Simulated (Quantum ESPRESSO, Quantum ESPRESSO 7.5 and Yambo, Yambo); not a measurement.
## Quasiparticle gap of AlAs (honeycomb monolayer) in Yambo

Aim: the G0W0 gap of AlAs (honeycomb monolayer) on PBE, step by step.

Main program and level: Quantum ESPRESSO 7.5 and Yambo 5.3.0; PBE and many-body steps on it, plane waves.

### 1. The structure

The cell holds 2 atoms: 1 Al and 1 As. Its edges and angles: a = 4.059 Å, b = 4.059 Å, c = 14.000 Å, α = 90.0°, β = 90.0°, γ = 120.0°. Vacuum lies along c.

The structure was relaxed with PBE. The runs that relaxed it are not among those shown.

### 2. Ground state

This step: Quantum ESPRESSO 7.5; DFT, PBE, plane waves, norm-conserving pseudopotentials.

The ground-state density comes first.

The input, pw.in:

```
&control
  calculation = 'scf'
  prefix = 'x'
  outdir = 'o'
  pseudo_dir = 'pseudo'
/
&system
  ibrav = 0
  nat = 2
  ntyp = 2
  ecutwfc = 100.0
  nbnd = 18
  force_symmorphic = .true.
/
&electrons
  conv_thr = 1e-10
  electron_maxstep = 80
  mixing_beta = 0.5
/
ATOMIC_SPECIES
  Al 26.982 Al.upf
  As 74.922 As.upf
CELL_PARAMETERS angstrom
  4.0593090467 -0.0000000002 0.0000000000
  -2.0296545232 3.5154647563 0.0000000000
  0.0000000000 0.0000000000 14.0000000000
ATOMIC_POSITIONS crystal
  Al 0.3333333333 0.6666666667 0.4842778757
  As 0.6666666667 0.3333333333 0.5157221243
K_POINTS automatic
  9 9 1 0 0 0
```

The run is started by

```
OMP_NUM_THREADS=1 mpirun -n 4 pw.x -nk 4 -in pw.in > pw.out
```

The log of the run:

```text
Program PWSCF v.7.5 starts

     This program is part of the open-source Quantum ESPRESSO suite
     for quantum simulation of materials; please cite
         "P. Giannozzi et al., J. Phys.:Condens. Matter 21 395502 (2009);
         "P. Giannozzi et al., J. Phys.:Condens. Matter 29 465901 (2017);
         "P. Giannozzi et al., J. Chem. Phys. 152 154105 (2020);
     in publications or presentations arising from this work. More details at
     Message from routine setup:
     using ibrav=0 with symmetry is DISCOURAGED, use correct ibrav instead

     G-vector sticks info

     bravais-lattice index     =            0
     lattice parameter (alat)  =       7.6710  a.u.
     unit-cell volume          =    1348.2161 (a.u.)^3
     number of atoms/cell      =            2
     number of atomic types    =            2
     number of electrons       =        26.00
     number of Kohn-Sham states=           18
     kinetic-energy cutoff     =     100.0000  Ry
     charge density cutoff     =     400.0000  Ry
     scf convergence threshold =      1.0E-10
     mixing beta               =       0.5000
     number of iterations used =            8  plain     mixing
     Exchange-correlation= PBE
                           (   1   4   3   4   0   0   0)

     celldm(1)=   7.670982  celldm(2)=   0.000000  celldm(3)=   0.000000
     celldm(4)=   0.000000  celldm(5)=   0.000000  celldm(6)=   0.000000

     crystal axes: (cart. coord. in units of alat)
               a(1) = (   1.000000  -0.000000   0.000000 )
               a(2) = (  -0.500000   0.866025   0.000000 )
               a(3) = (   0.000000   0.000000   3.448863 )

     reciprocal axes: (cart. coord. in units 2 pi/alat)
               b(1) = (  1.000000  0.577350 -0.000000 )
               b(2) = (  0.000000  1.154701 -0.000000 )
               b(3) = ( -0.000000 -0.000000  0.289951 )
     Pseudo is Norm-conserving + core correction, Zval =  3.0
     Generated using ONCVPSP code by D. R. Hamann
     Using radial grid of 1876 points,  6 beta functions with:
     Pseudo is Norm-conserving + core correction, Zval = 23.0
     Generated using ONCVPSP code by D. R. Hamann
     Using radial grid of 1358 points,  6 beta functions with:
     Al                3.00    26.98200     Al( 1.00)
     As               23.00    74.92200     As( 1.00)

      6 Sym. Ops. (no inversion) found

   Cartesian axes

     site n.     atom                  positions (alat units)
         1        Al     tau(   1) = (  -0.0000000   0.5773503   1.6702080  )
         2        As     tau(   2) = (   0.5000000   0.2886751   1.7786549  )

     number of k points=    12
                       cart. coord. in units 2pi/alat
        k(    1) = (   0.0000000   0.0000000   0.0000000), wk =   0.0246914
        k(    2) = (   0.0000000   0.1283001   0.0000000), wk =   0.1481481
        k(    3) = (   0.0000000   0.2566001   0.0000000), wk =   0.1481481
        k(    4) = (   0.0000000   0.3849002   0.0000000), wk =   0.1481481
        k(    5) = (   0.0000000   0.5132002   0.0000000), wk =   0.1481481
        k(    6) = (   0.1111111   0.1924501   0.0000000), wk =   0.1481481
        k(    7) = (   0.1111111   0.3207501   0.0000000), wk =   0.2962963
        k(    8) = (   0.1111111   0.4490502   0.0000000), wk =   0.2962963
        k(    9) = (   0.1111111   0.5773503   0.0000000), wk =   0.1481481
        k(   10) = (   0.2222222   0.3849002   0.0000000), wk =   0.1481481
        k(   11) = (   0.2222222   0.5132002   0.0000000), wk =   0.2962963
        k(   12) = (   0.3333333   0.5773503   0.0000000), wk =   0.0493827

     Dense  grid:   182167 G-vectors     FFT dimensions: (  50,  50, 180)

     Initial potential from superposition of free atoms

     starting charge      25.9973, renormalised to      26.0000
     Starting wfcs are   17 randomized atomic wfcs +    1 random wfcs

     per-process dynamical memory:   128.0 Mb

     Self-consistent Calculation

     iteration #  1     ecut=   100.00 Ry     beta= 0.50

     Threshold (ethr) on eigenvalues was too large:
     Diagonalizing with lowered threshold

     total energy              =    -615.11985252 Ry
     estimated scf accuracy    <       0.12195896 Ry

     iteration #  2     ecut=   100.00 Ry     beta= 0.50

     total energy              =    -615.13613862 Ry
     estimated scf accuracy    <       0.02925580 Ry

     iteration #  3     ecut=   100.00 Ry     beta= 0.50

     total energy              =    -615.14205691 Ry
     estimated scf accuracy    <       0.00667332 Ry

     iteration #  4     ecut=   100.00 Ry     beta= 0.50

     total energy              =    -615.14296018 Ry
     estimated scf accuracy    <       0.00040926 Ry

     iteration #  5     ecut=   100.00 Ry     beta= 0.50

     total energy              =    -615.14297743 Ry
     estimated scf accuracy    <       0.00002227 Ry

     iteration #  6     ecut=   100.00 Ry     beta= 0.50

     total energy              =    -615.14298048 Ry
     estimated scf accuracy    <       0.00000121 Ry

     iteration #  7     ecut=   100.00 Ry     beta= 0.50

     total energy              =    -615.14298082 Ry
     estimated scf accuracy    <       0.00000012 Ry

     iteration #  8     ecut=   100.00 Ry     beta= 0.50

     total energy              =    -615.14298085 Ry
     estimated scf accuracy    <          3.5E-09 Ry

     iteration #  9     ecut=   100.00 Ry     beta= 0.50

     total energy              =    -615.14298085 Ry
     estimated scf accuracy    <          1.2E-09 Ry

     iteration # 10     ecut=   100.00 Ry     beta= 0.50

     total energy              =    -615.14298085 Ry
     estimated scf accuracy    <          1.2E-10 Ry

     iteration # 11     ecut=   100.00 Ry     beta= 0.50

     End of self-consistent calculation

          k = 0.0000 0.0000 0.0000 ( 22669 PWs)   bands (ev):

  -186.2790-129.6696-129.6696-129.6390 -36.6979 -36.6979 -36.6442 -36.6442
   -36.6391 -13.2979  -4.4741  -3.0166  -3.0166  -0.7556   1.2562   2.2800
     2.2800   2.4654

          k = 0.0000 0.1283 0.0000 ( 22761 PWs)   bands (ev):

  -186.2790-129.6696-129.6696-129.6390 -36.6979 -36.6978 -36.6442 -36.6442
   -36.6390 -13.2010  -4.4779  -3.8081  -3.1854  -0.0739   1.4216   2.1833
     2.5729   2.7045

          k = 0.0000 0.2566 0.0000 ( 22731 PWs)   bands (ev):

  -186.2790-129.6696-129.6696-129.6390 -36.6980 -36.6974 -36.6444 -36.6442
   -36.6388 -12.9296  -5.4934  -3.8763  -3.5459   0.2942   1.3165   2.5757
     3.0745   3.4039

          k = 0.0000 0.3849 0.0000 ( 22803 PWs)   bands (ev):

     [... further k-points ...]

     highest occupied, lowest unoccupied level (ev):    -2.4425   -0.7556

!    total energy              =    -615.14298085 Ry
     estimated scf accuracy    <          1.1E-11 Ry

     The total energy is the sum of the following terms:
     one-electron contribution =   -1150.82192406 Ry
     hartree contribution      =     550.74363992 Ry
     xc contribution           =     -57.36555317 Ry
     ewald contribution        =      42.30085645 Ry

     convergence has been achieved in  11 iterations

     XML data file, charge density, pseudopotentials, collected wavefunctions

=------------------------------------------------------------------------------=
   JOB DONE.
=------------------------------------------------------------------------------=
```

Wall time 29 s (4 MPI ranks of Arm Neoverse V1, shared host); peak memory 0.72 GiB.

This step gave:

| Quantity | Value |
| --- | --- |
| total energy | -8369.4466 eV |
| gap | 1.687 eV |
| k of the valence top | 0.3333, 0.3333, 0 |
| k of the conduction bottom | 0, 0, 0 |
| least direct gap | 2.155 eV |

The gap is indirect, with the least direct gap 0.47 eV higher.

### 3. Bands along the symmetry lines

The cheap functional maps the bands first; the places of the edges decide which points the dearer methods must see.

The input, pw.in:

```
&control
  calculation = 'bands'
  prefix = 'x'
  outdir = 'o'
  pseudo_dir = 'pseudo'
/
&system
  ibrav = 0
  nat = 2
  ntyp = 2
  ecutwfc = 100.0
  nbnd = 19
  force_symmorphic = .true.
/
&electrons
  conv_thr = 1e-9
  electron_maxstep = 80
  diago_full_acc = .true.
  diago_thr_init = 5e-6
/
ATOMIC_SPECIES
  Al 26.982 Al.upf
  As 74.922 As.upf
CELL_PARAMETERS angstrom
  4.0593090467 -0.0000000002 0.0000000000
  -2.0296545232 3.5154647563 0.0000000000
  0.0000000000 0.0000000000 14.0000000000
ATOMIC_POSITIONS crystal
  Al 0.3333333333 0.6666666667 0.4842778757
  As 0.6666666667 0.3333333333 0.5157221243
K_POINTS crystal
  25
  0.00000000 0.00000000 0.00000000 1
  0.06250000 0.00000000 0.00000000 1
  0.12500000 0.00000000 0.00000000 1
  0.18750000 0.00000000 0.00000000 1
  0.25000000 0.00000000 0.00000000 1
  0.31250000 0.00000000 0.00000000 1
  0.37500000 0.00000000 0.00000000 1
  0.43750000 0.00000000 0.00000000 1
  0.50000000 0.00000000 0.00000000 1
  0.47916667 0.04166667 0.00000000 1
  0.45833333 0.08333333 0.00000000 1
  0.43750000 0.12500000 0.00000000 1
  0.41666666 0.16666666 0.00000000 1
  0.39583333 0.20833333 0.00000000 1
  0.37500000 0.25000000 0.00000000 1
  0.35416666 0.29166666 0.00000000 1
  0.33333333 0.33333333 0.00000000 1
  0.29166666 0.29166666 0.00000000 1
  0.25000000 0.25000000 0.00000000 1
  0.20833333 0.20833333 0.00000000 1
  0.16666666 0.16666666 0.00000000 1
  0.12500000 0.12500000 0.00000000 1
  0.08333333 0.08333333 0.00000000 1
  0.04166667 0.04166667 0.00000000 1
  0.00000000 0.00000000 0.00000000 1
```

The log of the run:

```text
[banner, memory and clock lines left out]
Program PWSCF v.7.5 starts

     Atomic positions and unit cell read from directory:
     o/x.save/

     Message from routine setup:
     using ibrav=0 with symmetry is DISCOURAGED, use correct ibrav instead

     G-vector sticks info

     bravais-lattice index     =            0
     lattice parameter (alat)  =       7.6710  a.u.
     unit-cell volume          =    1348.2161 (a.u.)^3
     number of atoms/cell      =            2
     number of atomic types    =            2
     number of electrons       =        26.00
     number of Kohn-Sham states=           19
     kinetic-energy cutoff     =     100.0000  Ry
     charge density cutoff     =     400.0000  Ry
     Exchange-correlation= PBE
                           (   1   4   3   4   0   0   0)

     celldm(1)=   7.670982  celldm(2)=   0.000000  celldm(3)=   0.000000
     celldm(4)=   0.000000  celldm(5)=   0.000000  celldm(6)=   0.000000

     crystal axes: (cart. coord. in units of alat)
               a(1) = (   1.000000  -0.000000   0.000000 )
               a(2) = (  -0.500000   0.866025   0.000000 )
               a(3) = (   0.000000   0.000000   3.448863 )

     reciprocal axes: (cart. coord. in units 2 pi/alat)
               b(1) = (  1.000000  0.577350 -0.000000 )
               b(2) = (  0.000000  1.154701 -0.000000 )
               b(3) = ( -0.000000 -0.000000  0.289951 )
     Pseudo is Norm-conserving + core correction, Zval =  3.0
     Generated using ONCVPSP code by D. R. Hamann
     Using radial grid of 1876 points,  6 beta functions with:
     Pseudo is Norm-conserving + core correction, Zval = 23.0
     Generated using ONCVPSP code by D. R. Hamann
     Using radial grid of 1358 points,  6 beta functions with:
     Al                3.00    26.98200     Al( 1.00)
     As               23.00    74.92200     As( 1.00)

      6 Sym. Ops. (no inversion) found

   Cartesian axes

     site n.     atom                  positions (alat units)
         1        Al     tau(   1) = (  -0.0000000   0.5773503   1.6702080  )
         2        As     tau(   2) = (   0.5000000   0.2886751   1.7786549  )

     number of k points=    25
                       cart. coord. in units 2pi/alat
        k(    1) = (   0.0000000   0.0000000   0.0000000), wk =   0.0800000
        k(    2) = (   0.0625000   0.0360844   0.0000000), wk =   0.0800000
        k(    3) = (   0.1250000   0.0721688   0.0000000), wk =   0.0800000
[...]
[... 13 further rows ...]
        k(   24) = (   0.0416667   0.0721688   0.0000000), wk =   0.0800000
        k(   25) = (   0.0000000   0.0000000   0.0000000), wk =   0.0800000

     Dense  grid:   182167 G-vectors     FFT dimensions: (  50,  50, 180)

     The potential is recalculated from file :
     o/x.save/charge-density

     Starting wfcs are   17 randomized atomic wfcs +    2 random wfcs

     Band Structure Calculation

     End of band structure calculation

          k = 0.0000 0.0000 0.0000 ( 22669 PWs)   bands (ev):

  -186.2790-129.6696-129.6696-129.6390 -36.6979 -36.6979 -36.6442 -36.6442
   -36.6391 -13.2979  -4.4741  -3.0166  -3.0166  -0.7556   1.2562   2.2800
     2.2800   2.4654   2.7309

          k = 0.0625 0.0361 0.0000 ( 22711 PWs)   bands (ev):

  -186.2790-129.6697-129.6696-129.6390 -36.6979 -36.6979 -36.6442 -36.6442
   -36.6391 -13.2669  -4.4585  -3.3493  -3.0736  -0.4617   1.3224   2.2121
     2.4183   2.5024   2.7804

          k = 0.1250 0.0722 0.0000 ( 22767 PWs)   bands (ev):

  -186.2790-129.6697-129.6697-129.6390 -36.6980 -36.6978 -36.6443 -36.6442
   -36.6390 -13.1758  -4.5212  -3.9096  -3.2251   0.0232   1.4372   2.2139
     2.5982   2.8116   2.9338

[...]
k = 0.0417 0.0722 0.0000 ( 22721 PWs)   bands (ev):

  -186.2790-129.6697-129.6696-129.6390 -36.6979 -36.6979 -36.6442 -36.6442
   -36.6391 -13.2566  -4.4556  -3.4374  -3.0952  -0.3826   1.3446   2.1838
     2.4685   2.5182   2.7981

          k = 0.0000 0.0000 0.0000 ( 22669 PWs)   bands (ev):

  -186.2790-129.6696-129.6696-129.6390 -36.6979 -36.6979 -36.6442 -36.6442
   -36.6391 -13.2979  -4.4741  -3.0166  -3.0166  -0.7556   1.2562   2.2800
     2.2800   2.4654   2.7310

     XML data file, pseudopotentials, collected wavefunctions
```

The job ended after 18 s (4 MPI ranks; peak memory 0.57 GiB).

Numbers from this step:

```
gap                        : 1.687 eV
k of the valence top       : 0.3333, 0.3333, 0
k of the conduction bottom : 0, 0, 0
least direct gap           : 2.155 eV
```

The gap is 1.687 eV, as in the run before at this level.

The electronic bands at the labelled points (eV, zero at the top of the highest filled band):

```
  point  band 10  band 11  band 12  band 13  band 14  band 15  band 16  band 17
      Γ   -10.86    -2.03    -0.57    -0.57     1.69     3.70     4.72     4.72
halfway   -10.40    -3.38    -1.33    -1.20     2.69     3.68     5.01     5.74
      M    -9.76    -5.10    -1.65    -0.36     2.02     2.52     6.31     6.79
halfway    -9.69    -5.00    -2.53    -0.20     2.19     3.87     5.84     6.78
      K    -9.59    -4.92    -3.20     0.00     2.15     5.04     6.25     6.93
halfway   -10.27    -3.68    -1.73    -1.14     3.20     4.38     4.53     5.29
      Γ   -10.86    -2.03    -0.57    -0.57     1.69     3.70     4.72     4.72
```

The electronic bands as a text plot (rows in eV, shown from -8.0 to 4.9 only):

```
    4.6 |++++++                     ++           ++++++++++++++++
    4.1 |    ++                    +                   ++++++
    3.6 |++++  ++++++++          ++                          ++++
    3.0 |              +++      +                +++++++++
    2.5 |    +++++++++++++++++++           ++++++         +++
    1.9 |++++             +++++++++++++++++                  ++++
    1.4 |
    0.9 |
    0.3 |
   -0.2 |                   *********************
   -0.7 |*********     *****                     ***      *******
   -1.3 |    *************                          *********
   -1.8 |******           *******                   ***      ****
   -2.4 |                        ***             ***      ***
   -2.9 |      ***                  *****  ******      ***
   -3.4 |         ***                    **         ***
   -4.0 |            **
   -4.5 |              ***                    ******
   -5.0 |                 ********************
   -5.6 |
   -6.1 |
   -6.7 |
   -7.2 |
   -7.7 |
         Γ                   M           K                      Γ
```

[end of part 1 of 3]

[Paths, hosts, dates, memory and timing lines, banners, echoed tables and standing remarks are left out of the program output.]

[Logs are printed without paths, hosts, clocks, repeated set-up lines and the standing remarks that a program may print on its own settings, such as how far it seeks lower states.]

[Runs of the session that timed out or met a known fault of the program may be left out.]

[Hosts, paths, dates, database ids (printed as entryN), source tags and the programs' standing remarks are cut or masked in the printed files.]
